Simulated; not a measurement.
## Simulated STM of Ir(221): cost of one run

Plane-wave DFT, LDA, built-in PAW; Tersoff-Hamann images, but for the change named below. The cell holds 15 atoms.

input.yaml

```yaml
crystal:
  lattice:
    - [2.71529004, 0.0, 0.0]
    - [0.0, 8.14587012, 0.0]
    - [0.0, 0.0, 25.96]
  atoms:
    - { symbol: Ir, position: [0.5, 0.83333333, 0.3274268105] }
    - { symbol: Ir, position: [0.0, 0.11111111, 0.3520801233] }
    - { symbol: Ir, position: [0.5, 0.38888889, 0.3767334361] }
[... 6 atom lines left out ...]
    - { symbol: Ir, position: [0.0, 0.3295809381, 0.5450539314] }
    - { symbol: Ir, position: [0.5, 0.6084958693, 0.5690544239] }
    - { symbol: Ir, position: [0.0, 0.8925642595, 0.5980990498] }
    - { symbol: Ir, position: [0.5, 0.1694764803, 0.6174205567] }
    - { symbol: Ir, position: [0.0, 0.4422748837, 0.6406930743] }
    - { symbol: Ir, position: [0.5, 0.7086195639, 0.6626070505] }
kpoints:
  mp_grid: { grid: [22, 8, 1] }
hamiltonian:
  xc: pbe
scf:
  occupations: { method: fermi_dirac, width: 0.05 }
  convergence: { dr2_threshold: 1.0e-09 }
  n_extra_bands: 30
efield:
  axis: 3
  dipole_correction: true
  ramp_position: 0.97
  ramp_width: 0.06
output:
  band_densities: [{ e_range: [-0.7, 0] }, { e_range: [0, 0.7] }]
  write_potential: true
  write_density: true
  volumetric_format: npy
```

Command:

```console
> dft run input.yaml --threads 4 --pin off --max-ram 6144MiB --backend cpu --events-out ev --progress --plain --runs-dir out
```

The cutoff in use is 420 eV. For reference, a run of the same kind (15 atoms, 8 k-points, 158 bands and 11,325 plane waves; 11 SCF cycles) took 27 s and 2.1 GiB on the same hardware.

What time and memory should one allow on 4 threads of Arm Neoverse V2, shared host?

A cutoff of 420 eV is a sphere of radius 10.5 Å⁻¹, so a cell of 574 Å³ holds about V·G³/6π² = 11,222 plane waves. At two electrons a band, the 255 electrons need 128 bands, and 30 more are carried. Symmetry cuts the 22×8×1 mesh from 176 to 60 points. The run has 60 k-points, 158 bands and 11,325 plane waves. Taking the work of a cycle as k-points × spins × bands × plane waves, that is 7.5 times the reference, or 3.4 min at the reference's 11 cycles. The run needed 12 SCF cycles, which makes it about 3.7 min. One copy of the wavefunctions takes 1.6 GiB at 16 bytes a coefficient, against 0.21 GiB in the reference; grids, projectors and work arrays come on top. Measured: about 4.5 min, with a peak of 5.9 GiB. The estimate holds within 25 %.

[Logs are printed without paths, hosts, clocks, repeated set-up lines and the standing remarks that a program may print on its own settings, such as how far it seeks lower states.]

[Hosts, paths, dates, database ids (printed as entryN), source tags and the programs' standing remarks are cut or masked in the printed files.]
